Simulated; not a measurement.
# Screening length and gate capacitance of a Ga₂O₂/AsN bilayer from its free monolayers

A designer who places a stack of two-dimensional sheets between gates needs its capacitance, and calculating every possible stack in full is costly. If the response of each free sheet is known, a sum may do instead. We derive that sum and apply it to a Ga₂O₂ sheet under a honeycomb AsN sheet, in AA' stacking. The stack is hypothetical: its cells were built from a structure type and relaxed in the computer, and not every layer is known to exist as a free sheet.

## Sheets as capacitors in series

Two wide parallel gates carry charge densities $\pm\sigma$. With no free charge between them, the displacement $D=\sigma$ is the same at every height. Averaged over the plane, the field is $(D-P)/\varepsilon_0$, where $P$ is the polarisation. Integrating from gate to gate gives

$$V=\frac{D\,d}{\varepsilon_0}-\sum_i\frac{p_i}{\varepsilon_0A_i},$$

where $p_i$ is the induced dipole of sheet $i$ per cell of area $A_i$. A permanent dipole, which a stack with unlike faces may have, shifts $V$ by a constant and drops out of the differential capacitance.

The first approximation is linear response, $p_i=\alpha_iF_0$ with $F_0=D/\varepsilon_0$. Here $\alpha_i$ refers to the outer field, not the reduced field inside the material. Each sheet then lowers the voltage by $F_0\ell_i$, with

$$\ell_i=\frac{\alpha_i}{\varepsilon_0A_i}.$$

For a uniform slab of thickness $t_s$ and permittivity $\varepsilon$, the inner field is $F_0/\varepsilon$, so $\ell=t_s(1-1/\varepsilon)$. For an atomic sheet neither $t_s$ nor $\varepsilon$ is well defined alone, but $\ell$ is.

The second approximation is that each sheet responds as if it were free. Electrostatics supports this: a uniformly polarised sheet makes no field outside itself, and the lateral ripple from its atoms dies off exponentially within a fraction of a lattice constant. Every sheet therefore feels the same $F_0$, and the lengths add:

$$V=F_0(d-\ell),\qquad \ell=\sum_i\ell_i,\qquad \frac{C}{A}=\frac{\varepsilon_0}{d-\ell}.$$

The equivalent oxide thickness is that of an SiO₂ layer with the same capacitance, $\mathrm{EOT}=\varepsilon_{ox}(d-\ell)$.

## The Ga₂O₂/AsN stack

| quantity | symbol | value | unit | origin |
| --- | --- | --- | --- | --- |
| dipole of a cell per unit field along the normal, free Ga₂O₂ monolayer, atoms held, small fields | $\alpha_a$ | 0.2235 | e Å²/V | computed [1] |
| area of its cell | $A_a$ | 8.231 | Å² | computed [1] |
| dipole of a cell per unit field along the normal, free honeycomb AsN monolayer, atoms held, small fields | $\alpha_b$ | 0.1255 | e Å²/V | computed [2] |
| area of its cell | $A_b$ | 7.444 | Å² | computed [2] |
| distance between the outermost atomic planes of the stack | $t$ | 7.570 | Å | computed [3] |
| area of the stack's cell | $A_s$ | 7.950 | Å² | computed [3] |
| distance between the mid-planes of neighbouring sheets | $d_{12}$ | 5.104 | Å | computed [4] |
| gap of the stack along its band path | $E_g$ | 1.498 | eV | computed [4] |
| distance from the outermost atoms to each gate's charge plane | $g$ | 6 | Å | chosen condition |
| relative permittivity of SiO₂ in the definition of the equivalent oxide thickness | $\varepsilon_{ox}$ | 3.9 | – | convention |

[1] Computed: unnamed code, plane-wave DFT, PBE-D3(BJ), built-in PAW; response to a field along the normal, atoms held.

[2] Computed: unnamed code, plane-wave DFT, r2SCAN-D4, built-in PAW; response to a field along the normal, atoms held.

[3] Computed: unnamed code, plane-wave DFT, PBE-D4, built-in PAW; response to a field along the normal, atoms held.

[4] Computed: unnamed code, plane-wave DFT, PBE-D4, built-in PAW.

Constants: $\varepsilon_0$ = 8.8542×10⁻¹² F/m; $e$ = 1.6022×10⁻¹⁹ C.

In units suited to the polarisabilities, the vacuum permittivity is

$$\tilde\varepsilon_0=\frac{8.8542\times10^{-12}}{1.6022\times10^{-19}}\times10^{-10}=0.005526\ \frac{e}{\text{V Å}}.$$

The two sheets give

$$\ell_a=\frac{0.2235}{0.005526\times8.231}=4.914\ \text{Å},\qquad
\ell_b=\frac{0.1255}{0.005526\times7.444}=3.051\ \text{Å},$$

and the stack

$$\ell=4.914+3.051=7.965\ \text{Å}.$$

This exceeds the distance $t=7.570$ Å between the outermost atomic planes. Put into the slab formula, that distance would demand a negative permittivity. The fault lies in the choice of thickness: the electron clouds reach beyond the outer nuclei and polarise there too.

The gates stand 6 Å from the outermost atoms, so

$$d=7.570+2\times6=19.57\ \text{Å},\qquad d_v=d-\ell=19.57-7.965=11.61\ \text{Å}.$$

With 1 F/m² = 100 µF/cm²,

$$\frac{C}{A}=\frac{8.8542\times10^{-12}}{11.61\times10^{-10}}\times100=0.7626\ \text{µF/cm}^2,$$

$$\mathrm{EOT}=\frac{3.9\times11.61}{10}=4.53\ \text{nm}.$$

The effective permittivity of the whole space between the gates is $\varepsilon_{eff}=19.57/11.61=1.69$. It is not a property of the stack, because most of that space is the chosen clearance. The vacuum-equivalent thickness is close to the 12 Å of clearance alone, so the capacitance and EOT mainly reflect the gate positions. Moving both gates inward by 1 Å would lower the EOT by about 0.8 nm. The formula cannot be followed to contact, where the gates' electrons overlap the stack and a real metal exchanges charge with it.

Two further limits concern the response itself. The atoms are held, so these are electronic values; at low frequency the ions also move, which raises $\ell$ and the capacitance, possibly by much in polar sheets. Linear response also requires the field to shift the bands of the two sheets against each other by well under the gap, computed as 1.498 eV.

In the stack both sheets share a cell of 7.950 Å². The sum above keeps each $\ell_i$ at its free value. The other simple guess keeps each $\alpha_i$ per cell:

$$\ell'=\frac{0.2235+0.1255}{0.005526\times7.950}=7.944\ \text{Å}.$$

## Against the whole stack in a field

| quantity | model | reference value | unit | model less reference |
| --- | --- | --- | --- | --- |
| screening length; reference: the whole stack in a field, dipole per area over ε₀ times the field | 7.965 | 8.166 (a) | Å | −0.20 (−2.5 %) |
| screening length with the stack's cell area | 7.944 | 8.166 (a) | Å | −0.22 (−2.7 %) |
| capacitance per area; reference: the same gates with the stack's own screening length | 0.7626 | 0.7764 (a) | µF/cm² | −0.014 (−1.8 %) |

(a) Full calculation, as in [3].

The reference for $\ell$ is a density-functional calculation of the free stack in a uniform field, at the PBE-D4 level with the atoms held. The sum falls 0.20 Å short, so for this stack it can replace the full calculation where an error of 2.5 % in the screening length is acceptable. The capacitance line is no separate test, since it puts the two screening lengths through the same formula. Its relative error is smaller because a relative error in $\ell$ is multiplied by $\ell/(d-\ell)$, about 0.7 here; with closer gates the factor would exceed one.

Strain could account for a miss of this size. The common cell is smaller than the free Ga₂O₂ cell by 0.281 Å² and larger than the free AsN cell by 0.506 Å². Going from fixed $\ell_i$ to fixed $\alpha_i$ changes each sheet's contribution by nearly 0.2 Å, but in opposite directions. The close agreement of the two sums is thus a cancellation and sets no bound on the effect of strain, whose net sign remains open.

The change of functional probably acts in the observed direction. The AsN sheet was computed with r2SCAN, which usually gives a somewhat weaker electronic response than the PBE used for the stack. A few per cent of $\ell_b$ would be up to about 0.1 Å, so this can be argued to explain part of the miss, but hardly all of it.

Overlap between neighbouring sheets can also raise the stack's response, by letting charge move across the gap between them, which the additive rule leaves out. The geometry makes this plausible: mid-planes 5.104 Å apart and outer planes 7.570 Å apart leave only about 2.6 Å between the facing atomic planes. The size of this part remains conjecture, because strain and functional are mixed into the same 0.20 Å. Free-sheet calculations with PBE, at the geometry each sheet has in the stack, would remove both and leave the effect of the neighbour.

Wall times in the study that this comes from, which may hold more runs than are used here (k-mesh 18×18×1), on shared hosts:

| run | level | formula | atoms | cutoff | hardware | runs | wall time |
| --- | --- | --- | --- | --- | --- | --- | --- |
| SCF, bands and DOS | PBE-D4 | Ga2AsNO2 | 6 | 420 eV | 2 threads of Arm Neoverse V1 | 2 | 55 to 60 s each |
| SCF and bands | PBE-D4 | Ga2AsNO2 | 6 | 420 eV | 2 threads of Arm Neoverse V1 | 4 | 29 to 30 s each |
| SCF, bands and DOS | PBE-D3(BJ) | GaO | 4 | 420 eV | 2 threads of Arm Neoverse V1 | 1 | 16 s |
| SCF and bands | PBE-D3(BJ) | GaO | 4 | 420 eV | 2 threads of Arm Neoverse V1 | 2 | 18 to 20 s each |
| SCF, bands and DOS | r2SCAN-D4 | AsN | 2 | 500 eV | 2 threads of Arm Neoverse V2 | 2 | 20 to 22 s each |
| SCF and bands | r2SCAN-D4 | AsN | 2 | 500 eV | 2 threads of Arm Neoverse V2 | 4 | 11 s each |
